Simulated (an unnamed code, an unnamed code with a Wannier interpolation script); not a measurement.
Planning a run of the unnamed code on P (puckered monolayer). The input:

```yaml
crystal:
  lattice:
    - [4.4152197217, 0.0, 0.0]
    - [0.0, 3.2926992433, 0.0]
    - [0.0, 0.0, 27.4]
  atoms:
    - { symbol: P, position: [0.0820515659, 0.0, 0.5386106239] }
    - { symbol: P, position: [0.4179484341, 0.5, 0.5386106239] }
    - { symbol: P, position: [0.5820515659, 0.5, 0.4613893761] }
    - { symbol: P, position: [0.9179484341, 0.0, 0.4613893761] }
  periodic: [true, true, false]
kpoints:
  mp_grid: { grid: [10, 12, 1] }
  band_path:
    path: [[0, 0, 0], [0.5, 0, 0], [0.5, 0.5, 0], [0, 0.5, 0], [0, 0, 0]]
    npoints: 10
hamiltonian:
  xc: pbesol
scf:
  occupations: { method: fermi_dirac, width: 0.02 }
  n_extra_bands: 195
output:
  eigenvalues: true
  fatbands: true
  write_density: true
  write_potential: true
  elf: true
  volumetric_format: npy
```

```sh
dft run input.yaml --threads 3 --pin off --max-ram 92160MiB --backend cuda --events-out ev --progress --plain --runs-dir out --devices 1 --max-vram 13GiB  # rebuilt from the run's record
```

Q: How long will it take on 1 × NVIDIA H100 80GB HBM3 (shared by 6 runs) with 3 threads of AMD EPYC 7R13 (Zen 3), shared host, and how much memory?

It took 30 s; on shared hardware allow 15 s to 61 s. Peak host memory was 2.1 GiB. The sizes that set the cost: 7839 plane waves a state, 42 irreducible k points and 6 SCF cycles.

[Paths, hosts, dates, memory and timing lines, banners, echoed tables and standing remarks are left out of the program output.]

[Logs are printed without paths, hosts, clocks, repeated set-up lines and the standing remarks that a program may print on its own settings, such as how far it seeks lower states.]

[Runs of the session that timed out or met a known fault of the program may be left out.]

[Hosts, paths, dates, database ids (printed as entryN), source tags and the programs' standing remarks are cut or masked in the printed files.]
